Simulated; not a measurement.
## ZnIF (1T monolayer (Janus)): the gap up the ladder of methods

What gap does each level of theory give for ZnIF (1T monolayer (Janus)), and in what time?

Calculated with an electronic-structure code; density functionals, hybrids and G0W0, plane waves, PAW.

## 1. Starting point

The cell holds 3 atoms: 1 Zn, 1 F and 1 I. Its edges and angles: a = 3.754 Å, b = 3.754 Å, c = 28.200 Å, α = 90.0°, β = 90.0°, γ = 120.0°. Vacuum lies along c.

The structure was relaxed with PBE. The runs that relaxed it are not among those shown. Spin-orbit coupling is left out unless a step names it. The default PAW set here is soft_2. Its files were made with PBE. The Coulomb interaction is cut off across the vacuum.

## 2. PBE on the 6×6×1 mesh

Levels along a band path and on the mesh show where this functional puts the band edges.

This step: DFT, PBE, plane waves, PAW.

File input.yaml:

```yaml
crystal:
  lattice:
    - [3.7535973276, 0.0, 0.0]
    - [-1.8767986638, 3.2507106413, 0.0]
    - [0.0, 0.0, 28.2]
  atoms:
    - { symbol: Zn, position: [0.0, 0.0, 0.5154609544] }
    - { symbol: F, position: [0.3333333333, 0.6666666667, 0.5444144043] }
    - { symbol: I, position: [0.6666666667, 0.3333333333, 0.4555855957] }
  periodic: [true, true, false]
kpoints:
  mp_grid: { grid: [6, 6, 1] }
  band_path:
    path:
      - [0, 0, 0]
      - [0.5, 0, 0]
      - [0.3333333333333, 0.3333333333333, 0]
      - [0, 0, 0]
    npoints: 10
hamiltonian:
  xc: pbe
scf:
  occupations: { method: fermi_dirac, width: 0.02 }
  n_extra_bands: 5
output:
  eigenvalues: true
  forces: true
  stress: true
  write_density: true
  write_potential: true
  elf: true
  volumetric_format: npy
```

On the command line:

```
$ dft run input.yaml --threads 4 --pin off --max-ram 13824MiB --backend cpu --events-out ev --progress --plain --runs-dir out
```

Numbers of over 12 decimals in the logs are rounded to 6 here.

Output:

```text
scf.n_extra_bands = 5 over 18 filled bands (N_el = 36.0): the run solves 23 bands
Engine: dft, aarch64-unknown-linux-gnu
Pseudopotentials: kind: paw
Pseudopotential: Zn, paw, valence charge 12, recommended cutoff 420 eV (normal), Zn.paw
Pseudopotential: F, paw, valence charge 7, recommended cutoff 420 eV (normal), F.paw
Pseudopotential: I, paw, valence charge 17, recommended cutoff 420 eV (normal), I.paw
Functional definition: PBE
  parameter kappa = 0.804
  parameter beta = 0.066725
  exchange = pbe_x(kappa = kappa, mu = beta*pi^2/3)
  correlation = pbe_c(beta = beta)
Crystal: 3 atoms, lattice volume = 344.092 Å³
Basis set: ecut = 420 eV, 6779 PW (Γ), exchange–correlation on 54×54×384 points (8 copies of the dense FFT grid, shifted against one another)
Bands: 23, of which v1, the nominal top of the filled ones, is band 18 counted from 1 (17 counted from 0)
Symmetry: 6 space group operations
Space group: P3m1 (ITA 156), of the structure as read, at distance tolerance 7.0e-5 Å
k-points: 7 of 36 (time reversal used)
Non-local potential: Zn, projectors of the file, l = 0: 2, l = 1: 2, l = 2: 3, l = 3: 1
Non-local potential: F, projectors of the file, l = 0: 2, l = 1: 2, l = 2: 1
Non-local potential: I, projectors of the file, l = 0: 2, l = 1: 2, l = 2: 2, l = 3: 2
PAW form: soft (Blöchl's): semilocal exchange-correlation on the pseudo side does not see the compensation charge
PAW one-centre angular grid: Zn, 590 points (default); XC on 64 Gauss nodes
PAW one-centre angular grid: F, 110 points (default); XC on 64 Gauss nodes
PAW one-centre angular grid: I, 590 points (default); XC on 64 Gauss nodes
Initial density: superposition of atomic densities (neutral atoms: chi_scale 0, normalization atom), corrected by the library's trained network
Initial wavefunctions: pseudopotential atomic-orbital guess
Functional: x = pbe(κ = 0.804, μ = 0.219515), c = pbe(β = 0.066725)
SCF iter   1: F=—  HF=-11640.791332 eV  |F-HF|=—  |Δ(HF+E_count)|=         —  Δρ=1.46e-3  dr2=1.39e-2  ethr=1.77e-3  ⟨swp⟩=18.1  Hψ=1380  notcnv=0
preconditioner: auto → none  [insulator: Δε(μ)=1.390 eV  Ē_g=10.865 eV  σ=0.020 eV  W_gap=1.00  n_scr=16 (ndim 8)  ℏωp=9.8 eV  f_vac=0.791  D(μ)=0.00/eV (n_scr^D=0)  ε∞_Penn≈1.8]
SCF iter   2: F=—  HF=-11640.792256 eV  |F-HF|=—  |Δ(HF+E_count)|=   9.24e-4  Δρ=1.16e-3  dr2=9.12e-3  ethr=3.86e-5  ⟨swp⟩=4.4  Hψ=453  notcnv=0  defer=7
SCF iter   3: F=—  HF=-11640.791690 eV  |F-HF|=—  |Δ(HF+E_count)|=   5.66e-4  Δρ=7.00e-4  dr2=5.22e-3  ethr=2.53e-5  ⟨swp⟩=5.1  Hψ=430  notcnv=0  defer=7
SCF iter   4: F=—  HF=-11640.791185 eV  |F-HF|=—  |Δ(HF+E_count)|=   5.06e-4  Δρ=4.00e-4  dr2=6.06e-4  ethr=1.45e-5  ⟨swp⟩=4.1  Hψ=218  notcnv=0  defer=8
SCF iter   5: F=—  HF=-11640.791305 eV  |F-HF|=—  |Δ(HF+E_count)|=   1.21e-4  Δρ=9.92e-5  dr2=4.73e-5  ethr=1.68e-6  ⟨swp⟩=3.0  Hψ=306  notcnv=0  defer=7
SCF iter   6: F=—  HF=-11640.791433 eV  |F-HF|=—  |Δ(HF+E_count)|=   1.28e-4  Δρ=4.26e-5  dr2=5.84e-6  ethr=1.31e-7  ⟨swp⟩=3.6  Hψ=386  notcnv=0  defer=7
SCF iter   7: F=—  HF=-11640.791462 eV  |F-HF|=—  |Δ(HF+E_count)|=   2.90e-5  Δρ=1.38e-5  dr2=1.20e-6  ethr=1.62e-8  ⟨swp⟩=3.7  Hψ=363  notcnv=0  defer=7
SCF iter   8: F=—  HF=-11640.791464 eV  |F-HF|=—  |Δ(HF+E_count)|=   1.88e-6  Δρ=5.91e-6  dr2=3.12e-7  ethr=3.32e-9  ⟨swp⟩=2.7  Hψ=321  notcnv=0  defer=7
SCF iter   9: F=-11640.791464 eV  HF=-11640.791464 eV  |F-HF|=1.98e-8  |Δ(HF+E_count)|=   1.22e-7  Δρ=2.15e-6  dr2=1.24e-8  ethr=2.78e-10  ⟨swp⟩=26.1  Hψ=1727  notcnv=0
SCF 1 converged in 9 iterations: F = -11640.791464 eV  dr2 = 1.24e-8
[...]
NSCF: frozen V_eff on 31 k-points
WARN: The output density's exchange-correlation potential varies sharply where the density is thin. Do not read a vacuum level from v_tot or v_xc, or from such a field of the output density. On a cell that repeats whose density bears no net charge and no dipole along the vacuum's axis use v_es (v_loc + v_h of the components); under efield.dipole_correction with no amplitude use v_es + v_field, which holds any externa [...]
SCF converged after 9 iterations
Free energy (F): -11640.791464 eV
Harris-Foulkes:  -11640.791464 eV  (|F-HF|=1.98e-8)
Internal energy: -11640.791464 eV  (E = F + TS)
E sigma→0 (E₀):  -11640.791464 eV
Fermi energy:    -4.750674 eV
--- Per-component energies (eV) ---
  E_band       = -816.361104
  E_kinetic    = 524.253885
  E_local      = -59295.621179  (includes V_loc(G=0)·N_el)
  E_nonlocal   = 602.335504
  E_hartree    = 29260.756954
  E_xc         = -342.745820
  E_vxc        = -279.826683  (∫ρ·V_xc dr)
  E_paw        = -6850.011423  (= ΣΔE_a)
  E_vpaw       = -889.011314  (= ΣTr[D̂ρ^β])
  E_aug_tail   = 0.001733  (compensation charges beyond the density's cutoff)
  E_ewald      = 24460.238883
  E_smearing   = -0.000000  (= −TS)
  E_closure    = 0.000000  (closes the sum)
  Σ components = -11640.791464   (vs F -11640.791464, Δ=0.00e0)
--- Forces (eV/Å), atoms counted from 1 ---
  atom   1  Zn     0.00000000    -0.00000000    -0.00338094
  atom   2  F      0.00000000     0.00000000    -0.00118200
  atom   3  I     -0.00000000    -0.00000000     0.00458394
  max |Σ_I F_I| component: 2.10e-5 eV/Å
--- 2D stress c σ (N/m, compression-positive) ---
        0.049272       0.000000       0.000000
        0.000000       0.049272       0.000000
        0.000000       0.000000       0.000000
  P = ½ c Tr σ = 0.0493 N/m
--- Band table (eV; the first three rows and the last of 7) ---
  k-point 0: bands = [... 14 lower, -9.0311, -8.2419, -5.4643, -5.4643, -4.0509, -0.8306 (-0.8318°), -0.3044 (-0.3265°), 0.2656, ... 1 higher]
  k-point 1: bands = [... 14 lower, -9.1424, -8.0590, -6.8889, -5.7595, -3.5329, -0.4591 (-0.4602°), -0.2008 (-0.2026°), 0.6035, ... 1 higher]
  k-point 2: bands = [... 14 lower, -9.3867, -8.4667, -7.5610, -6.2290, -3.1610, -0.8735, 0.3623 (0.3622°), 1.2496, ... 1 higher]
  k-point 6: bands = [... 14 lower, -9.4692, -8.9775, -7.9892, -6.9619, -2.8354, 0.0993, 1.1781, 1.5633, ... 1 higher]
  ° read free of the cell's end (the report's vacuum.weakly_bound_levels)
```

Elapsed: 5.9 s, on 4 threads of Arm Neoverse V1, shared host; peak memory 0.62 GiB; 20 s of CPU time.

This step gave:

```yaml
filled_bands: 18
gap: 1.413 eV
valence_top_at: Γ
conduction_bottom_at: Γ
least_direct_gap: 1.413 eV
cell_height: 28.20 Å
thickness_between_outer_atoms: 2.505 Å
ionisation_potential_top_face: 5.739 eV
electron_affinity_top_face: 4.325 eV
```

Over mesh and path the gap is 1.413 eV, direct, at k = Γ. The program's warnings for this run: xc potential rough in thin density.

## 3. PBE+SOC on the 9×9×1 mesh

This run has two-component orbitals with spin-orbit coupling.

This step: DFT, PBE with spin-orbit coupling, plane waves, PAW.

input.yaml, the sections that differ from step 2:

```yaml
kpoints:
  mp_grid: { grid: [9, 9, 1] }
  band_path:
    path:
      - [0, 0, 0]
      - [0.5, 0, 0]
      - [0.3333333333333, 0.3333333333333, 0]
      - [0, 0, 0]
    npoints: 10
scf:
  occupations: { method: fixed }
  n_extra_bands: 10
magnetization:
  noncollinear: true
  spin_orbit: true
output:
  eigenvalues: true
  forces: true
  stress: true
# crystal, hamiltonian: as in step 2
```

Output:

```text
[...]
non-collinear run that drives no moment, with spin-orbit: no starting moment large enough to seed its density (crystal.atoms[].spin), no starting occupations that ask for one, no magnetisation constraint and no magnetic field, so the semilocal B_xc is pinned to zero
Crystal: 3 atoms, lattice volume = 344.092 Å³
Basis set: ecut = 420 eV, 6779 PW (Γ), exchange–correlation on 54×54×384 points (8 copies of the dense FFT grid, shifted against one another)
Bands: 46, of which v1, the nominal top of the filled ones, is band 36 counted from 1 (35 counted from 0)
Symmetry: 6 space group operations + 6 with time reversal
[...]
k-points: 12 of 81 (time reversal used)
Projection manifold: j_resolved (fully-relativistic pseudo-atomic orbitals)
[...]
max |Σ_I F_I| component: 3.78e-5 eV/Å
--- 2D stress c σ (N/m, compression-positive) ---
        0.047299       0.000000       0.000000
        0.000000       0.047299       0.000000
        0.000000       0.000000       0.000000
  P = ½ c Tr σ = 0.0473 N/m
--- Band table (eV; the first three rows and the last of 12) ---
  k-point 0: bands = [... 32 lower, -5.9219, -5.9219, -5.0902, -5.0902, -4.0159, -4.0159, -0.8430 (-0.8442°), -0.8430 (-0.8442°), ... 6 higher]
  k-point 1: bands = [... 32 lower, -6.5249, -6.2995, -5.5195, -5.4555, -3.8121, -3.6924, -0.6325 (-0.6344°), -0.6037 (-0.6060°), ... 6 higher]
  k-point 2: bands = [... 32 lower, -7.6746, -7.3335, -5.9336, -5.8749, -3.3539, -3.2072, -0.7025 (-0.7025°), -0.6249 (-0.6249°), ... 6 higher]
  k-point 11: bands = [... 32 lower, -8.2396, -7.8229, -6.9553, -6.9094, -2.8948, -2.7763, 0.0776, 0.1040, ... 6 higher]
  ° read free of the cell's end (the report's vacuum.weakly_bound_levels)
  °? not known for the slab's own: over its row's bound_up_to_ev there, or no deeper under its free states than its continued_xc_part_ev in size
[key lines of the parts left out:]
SCF converged after 10 iterations
Magnetization: |M| = 0.0000 μB,  M = (+0.0000, +0.0000, +0.0000) μB
Free energy (F): -11643.910345 eV
Fermi energy:    -5.090220 eV
```

The job ended after 43 s (4 threads; peak memory 1.6 GiB; 2.7 min of CPU time).

This step gave:

| Item | Value |
| --- | --- |
| filled bands | 36 |
| gap | 1.074 eV |
| valence top at | Γ |
| conduction bottom at | Γ |
| least direct gap | 1.074 eV |
| cell height | 28.20 Å |
| thickness between outer atoms | 2.505 Å |
| ionisation potential (top face) | 5.386 eV |
| electron affinity (top face) | 4.311 eV |

Over mesh and path the gap is 1.074 eV, direct, at k = Γ. PBE+SOC against PBE: 1.074 − 1.413 = −0.339 eV. The runs also differ in mesh (6×6×1 and 9×9×1), so how much of this comes from spin-orbit coupling alone is not known.

## 4. r2SCAN on the 9×9×1 mesh

r2SCAN is a meta-GGA: it depends on the kinetic-energy density as well as on the density and its gradient.

This step: DFT, r2SCAN, plane waves, PAW.

input.yaml, the sections that differ from step 3:

```yaml
kpoints:
  mp_grid: { grid: [9, 9, 1] }
  band_path:
    path: [[0.0, 0.0, 0.0], [0.5, 0.0, 0.0], [0.3333333333, 0.3333333333, 0.0]]
    npoints: 1
hamiltonian:
  xc: r2scan
scf:
  occupations: { method: fixed }
  n_extra_bands: 5
# crystal, output: as in step 3
# magnetization: removed
```

Output:

```text
[...]
Crystal: 3 atoms, lattice volume = 344.092 Å³
Basis set: ecut = 500 eV, 8671 PW (Γ), exchange–correlation on 120×120×864 points (64 copies of the dense FFT grid, shifted against one another)
Bands: 23, of which v1, the nominal top of the filled ones, is band 18 counted from 1 (17 counted from 0)
Symmetry: 6 space group operations
[...]
k-point 1: bands = [... 14 lower, -9.5541, -8.5463, -6.4454, -5.8391, -3.5629, -0.1417 (-0.1573°), 0.2204, 0.6759, ... 1 higher]
  k-point 2: bands = [... 14 lower, -9.6868, -8.3279, -7.7636, -6.1679, -3.0801, -0.3190 (-0.3191°), 0.3736 (0.3599°), 1.0477, ... 1 higher]
  k-point 11: bands = [... 14 lower, -9.9089, -9.3313, -8.3342, -7.2657, -2.6168, 0.4333, 1.5151, 1.8844, ... 1 higher]
  ° read free of the cell's end (the report's vacuum.weakly_bound_levels)
[key lines of the parts left out:]
SCF converged after 8 iterations
Free energy (F): -11664.148247 eV
Fermi energy:    -5.691040 eV
P = ½ c Tr σ = -0.9506 N/m
```

The job ended after 9.8 s (4 threads; peak memory 1.3 GiB; 37 s of CPU time).

This step gave:

```yaml
gap: 1.869 eV
valence_top_at: Γ
conduction_bottom_at: Γ
least_direct_gap: 1.869 eV
ionisation_potential_top_face: 5.892 eV
electron_affinity_top_face: 4.023 eV
```

Over mesh and listed points the gap is 1.869 eV, direct, at k = Γ. r2SCAN against PBE: 1.869 − 1.413 = +0.456 eV. The runs also differ in mesh (6×6×1 and 9×9×1) and plane-wave cutoff (420 eV and 500 eV), so how much of this comes from the functional alone is not known.

## 5. HSE06 on the 6×6×1 mesh

HSE06 mixes in a quarter of exact exchange at short range.

This step: DFT, HSE06, plane waves, PAW.

input.yaml: that of step 4 with these lines changed.

```diff
@@ -11,3 +11,3 @@
 kpoints:
-  mp_grid: { grid: [9, 9, 1] }
+  mp_grid: { grid: [6, 6, 1] }
   band_path:
@@ -16,3 +16,3 @@
 hamiltonian:
-  xc: r2scan
+  xc: hse06
 scf:
@@ -20,5 +20,4 @@
   n_extra_bands: 5
+  convergence: { dr2_threshold: 1.0e-10 }
 output:
   eigenvalues: true
-  forces: true
-  stress: true
```

Output:

```text
[...]
davidson cushion auto → on  (no smearing: the cushion is to keep the highest requested band from converging to the state above it; pin scf.eigensolver.cushion to override)
Crystal: 3 atoms, lattice volume = 344.092 Å³
Basis set: ecut = 420 eV, 6779 PW (Γ)
Bands: 23, of which v1, the nominal top of the filled ones, is band 18 counted from 1 (17 counted from 0)
Symmetry: 6 space group operations
[...]
k-points: 7 of 36 (time reversal used)
[...]
k-point 0: bands = [... 14 lower, -10.5414, -9.3305, -6.0120, -6.0120, -3.5538, -0.5603, -0.0072, 0.3530, ... 1 higher]
  k-point 1: bands = [... 14 lower, -10.6456, -9.0637, -7.5472, -6.3384, -3.0218, -0.1899, 0.1815, 0.6924, ... 1 higher]
  k-point 2: bands = [... 14 lower, -10.8660, -9.5780, -8.3565, -6.8697, -2.5897, -0.4541, 0.7026, 1.5047, ... 1 higher]
  k-point 6: bands = [... 14 lower, -10.9745, -9.9982, -8.9666, -7.7038, -2.2143, 0.5948, 1.7406, 2.0860, ... 1 higher]
  the weakly bound empty levels are not read free of the cell's end (exact_exchange)
[key lines of the parts left out:]
Free energy (F): -11645.342191 eV
Fermi energy:    -6.012024 eV
```

Elapsed: 97 s, on 4 threads; peak memory 4.9 GiB.

This step gave:

```
gap                             : 2.458 eV
valence top at                  : Γ
conduction bottom at            : Γ
least direct gap                : 2.458 eV
ionisation potential (top face) : 6.190 eV
electron affinity (top face)    : 3.732 eV
exact-exchange fraction         : 0.25
```

Over mesh and listed points the gap is 2.458 eV, direct, at k = Γ. HSE06 against PBE: 2.458 − 1.413 = +1.045 eV, with the same mesh, files and cutoff, and both edges at the same k points.

## 6. PBE0 on the 6×6×1 mesh

PBE0 mixes in a quarter of exact exchange at all distances.

This step: DFT, PBE0, plane waves, PAW.

input.yaml: that of step 5 with these lines changed.

```diff
@@ -16,3 +16,3 @@
 hamiltonian:
-  xc: hse06
+  xc: pbe0
 scf:
@@ -20,3 +20,2 @@
   n_extra_bands: 5
-  convergence: { dr2_threshold: 1.0e-10 }
 output:
```

Output:

```text
[...]
Crystal: 3 atoms, lattice volume = 344.092 Å³
Basis set: ecut = 420 eV, 6779 PW (Γ)
Bands: 23, of which v1, the nominal top of the filled ones, is band 18 counted from 1 (17 counted from 0)
Symmetry: 6 space group operations
[...]
k-points: 7 of 36 (time reversal used)
[...]
SCF iter   1: F=—  HF=-11640.797368 eV  |F-HF|=—  |Δ(HF+E_count)|=         —  Δρ=1.42e-3  dr2=1.90e-2  ethr=1.77e-3  ⟨swp⟩=16.0  Hψ=963  notcnv=0
[...]
k-point 0: bands = [... 14 lower, -10.9508, -9.7357, -6.3677, -6.3677, -3.2082, -0.3381, 0.1582, 0.4920, ... 1 higher]
  k-point 1: bands = [... 14 lower, -11.0561, -9.4644, -7.9284, -6.6983, -2.6674, 0.0315, 0.4417, 0.8239, ... 1 higher]
  k-point 2: bands = [... 14 lower, -11.2785, -9.9861, -8.7457, -7.2361, -2.2339, -0.1102, 0.9964, 1.7026, ... 1 higher]
  k-point 6: bands = [... 14 lower, -11.3953, -10.4086, -9.3711, -8.0803, -1.8521, 0.9507, 2.1091, 2.4489, ... 1 higher]
  the weakly bound empty levels are not read free of the cell's end (exact_exchange)
[key lines of the parts left out:]
Free energy (F): -11644.624922 eV
Fermi energy:    -6.367744 eV
```

Run time: 95 s. Hardware: 4 threads; peak memory 4.9 GiB.

This step gave:

| Quantity | Value |
| --- | --- |
| gap | 3.160 eV |
| valence top at | Γ |
| conduction bottom at | Γ |
| least direct gap | 3.160 eV |
| ionisation potential (top face) | 6.548 eV |
| electron affinity (top face) | 3.389 eV |
| exact-exchange fraction | 0.25 |

Over mesh and listed points the gap is 3.160 eV, direct, at k = Γ. PBE0 against HSE06: 3.160 − 2.458 = +0.702 eV, with the same mesh, files and cutoff, and both edges at the same k points.

## 7. G0W0@PBE, 6×6×1 mesh, 457 empty bands, screening to 70 eV

G0W0 replaces the xc potential by a self-energy built once from the orbitals of the start. Levels are corrected in the window of bands that the input names, at points of the mesh.

This step: G0W0 on PBE, plane waves, PAW.

input.yaml: that of step 6 with these lines changed.

```diff
@@ -12,11 +12,12 @@
   mp_grid: { grid: [6, 6, 1] }
-  band_path:
-    path: [[0.0, 0.0, 0.0], [0.5, 0.0, 0.0], [0.3333333333, 0.3333333333, 0.0]]
-    npoints: 1
 hamiltonian:
-  xc: pbe0
+  xc: pbe
 scf:
   occupations: { method: fixed }
-  n_extra_bands: 5
-output:
-  eigenvalues: true
+  convergence: { dr2_threshold: 1.0e-10 }
+gw:
+  n_empty_bands: 457
+  ecut_chi: 70.0
+  qp_bands: [v2, c2]
+  qp_kpoints: band_edges
+  screening: { model: contour_deformation }
```

Output:

```text
[...]
Crystal: 3 atoms, lattice volume = 344.092 Å³
Basis set: ecut = 420 eV, 6779 PW (Γ)
Bands: 22, of which v1, the nominal top of the filled ones, is band 18 counted from 1 (17 counted from 0)
Symmetry: 6 space group operations
[...]
k-points: 7 of 36 (time reversal used)
[...]
5    20      0.1229    -5.7354    -3.2951    -9.8688  0.7826     0.9864     0.9612  root
     6    17     -7.9892   -23.4067     4.0151   -18.2352  0.6967    -9.2431    -9.1456  root ?
     6    18     -6.9618   -21.6654     2.5911   -17.9544  0.7495    -8.1690    -8.0817  root ?
     6    19     -2.8353   -10.8704    -3.3709   -15.4338  0.7664    -1.5282    -1.6428  root ?
     6    20      0.0994    -6.4101    -3.4718   -10.7370  0.7802     0.9761     0.9545  root
[key lines of the parts left out:]
SCF converged after 11 iterations
Free energy (F): -11640.791563 eV
Fermi energy:    -5.464269 eV
```

Run time: 5 min. Hardware: 4 threads; peak memory 4.7 GiB.

Numbers from this step:

```
bands summed                                    : 475
plane waves in the screening matrix             : 501
G0W0 gap over the corrected points              : 3.324 eV
k of the valence top                            : 0, 0, 0
k of the conduction bottom                      : 0, 0, 0
starting gap on the mesh                        : 1.414 eV
Z at the valence top                            : 0.7694
Z at the conduction bottom                      : 0.8015
least direct G0W0 gap over the corrected points : 3.324 eV
```

Over 6 of 7 irreducible mesh points the G0W0 gap is 3.324 eV, direct, at k = Γ. The PBE gap of this run on the mesh is 1.414 eV. The two states that bound the G0W0 gap lie that far apart at the start, so the correction of the gap is 3.324 − 1.414 = +1.910 eV. The program marks 13 of the 24 corrected levels as in doubt (Σc rises, energies apart), neither edge state among them.

(Continued in part 2 of 2.)

[Paths, hosts, dates, memory and timing lines, banners, echoed tables and standing remarks are left out of the program output.]

[Logs are printed without paths, hosts, clocks, repeated set-up lines and the standing remarks that a program may print on its own settings, such as how far it seeks lower states.]

[Runs of the session that timed out or met a known fault of the program may be left out.]

[Cells called generated may have been cut or substituted from an entry of the Crystallography Open Database or the Materials Project.]

[Hosts, paths, dates, database ids (printed as entryN), source tags and the programs' standing remarks are cut or masked in the printed files.]
